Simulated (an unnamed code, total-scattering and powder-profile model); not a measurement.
# The PDF of CaV3

Space group Pm-3m (no. 221), a = 4.1010 Å.

| site | atom | x | y | z |
| --- | --- | --- | --- | --- |
| 3c | V | 0 | 1/2 | 1/2 |
| 1a | Ca | 0 | 0 | 0 |

A made-up structure: cell and coordinates come from a PBE relaxation of a made-up starting structure.

Simulated PDF in the usual small-box form: Gaussian pair peaks weighted by bi bj/⟨b⟩² (atomic numbers for X-rays), the baseline −4πρ₀r, resolution damping and a Fourier cut at Qmax. Settings: X-ray weights (bi = Z), Uiso V 0.0091, Ca 0.0088 Å², Qmax 25 Å⁻¹, Qdamp 0.06 Å⁻¹, Qbroad 0.02 Å⁻¹, δ₂ 2 Å², r up to 12.0 Å.

Predict G(r) up to 12 Å.

| maximum (Å) | G (Å⁻²) | heaviest pairs near it |
| --- | --- | --- |
| 2.90 | 11.7 | V–V 2.900 Å, 8 per V on average; V–Ca 2.900 Å, 4 per V on average |
| 4.10 | 1.6 | V–V 4.101 Å, 6 per V on average; Ca–Ca 4.101 Å, 6 per Ca on average |

Weights bi bj/⟨b⟩² an atom pair: V–V 1.07, V–Ca 0.93, Ca–Ca 0.81.

Maxima of clear prominence from the shortest distance on, r in Å (G in Å⁻²): 2.90 (11.7), 4.10 (1.6), 5.02 (10.5), 5.80 (2.0), 6.48 (5.9), 7.10 (-1.6), 7.67 (11.7), 8.70 (5.2), 9.17 (1.0), 9.62 (0.3), 10.45 (10.4), 11.23 (3.5).

```text
 0.90  -0.66   1.00  -0.73   1.10  -0.79   1.20  -0.89
 1.30  -0.93   1.40  -1.02   1.50  -1.09   1.60  -1.15
 1.70  -1.25   1.80  -1.29   1.90  -1.39   2.00  -1.45
 2.10  -1.50   2.20  -1.61   2.30  -1.63   2.40  -1.75
 2.50  -1.75   2.60  -1.32   2.70   1.30   2.80   7.68
 2.90  11.69   3.00   7.49   3.10   0.99   3.20  -1.75
 3.30  -2.31   3.40  -2.44   3.50  -2.47   3.60  -2.59
 3.70  -2.58   3.80  -2.44   3.90  -1.50   4.00   0.45
 4.10   1.56   4.20   0.35   4.30  -1.74   4.40  -2.82
 4.50  -3.12   4.60  -3.17   4.70  -2.63   4.80  -0.15
 4.90   5.59   5.00  10.33   5.10   8.18   5.20   1.88
 5.30  -2.26   5.40  -3.46   5.50  -3.35   5.60  -1.97
 5.70   0.54   5.80   1.95   5.90   0.40   6.00  -2.26
 6.10  -3.56   6.20  -3.13   6.30  -0.33   6.40   4.13
 6.50   5.85   6.60   2.60   6.70  -1.77   6.80  -3.72
 6.90  -3.57   7.00  -2.38   7.10  -1.61   7.20  -2.40
 7.30  -3.44   7.40  -2.51   7.50   2.44   7.60   9.55
 7.70  11.34   7.80   5.53   7.90  -1.10   8.00  -3.75
 8.10  -3.69   8.20  -3.36   8.30  -3.72   8.40  -3.84
 8.50  -1.69   8.60   2.71   8.70   5.16   8.80   2.65
 8.90  -1.22   9.00  -1.75   9.10   0.26   9.20   0.80
 9.30  -1.21   9.40  -2.58   9.50  -1.26   9.60   0.31
 9.70  -0.58   9.80  -2.35   9.90  -2.02  10.00  -0.35
10.10  -0.15  10.20  -0.24  10.30   3.49  10.40   9.23
10.50   9.41  10.60   3.07  10.70  -3.09  10.80  -5.64
10.90  -5.80  11.00  -4.04  11.10  -0.16  11.20   3.20
11.30   2.40  11.40  -1.16  11.50  -3.32  11.60  -3.69
11.70  -3.25  11.80  -1.12
```
(pairs of r in Å and G in Å⁻²)

Measured cost: 8.5 s on 4 threads of Arm Neoverse V1, shared host (unnamed code, cell relaxation, PBE, spin-polarised, CaV3, 4 atoms, k-mesh 7×7×7, cutoff 420 eV).

[Logs are printed without paths, hosts, clocks, repeated set-up lines and the standing remarks that a program may print on its own settings, such as how far it seeks lower states.]

[A formula made up here can match a known compound.]
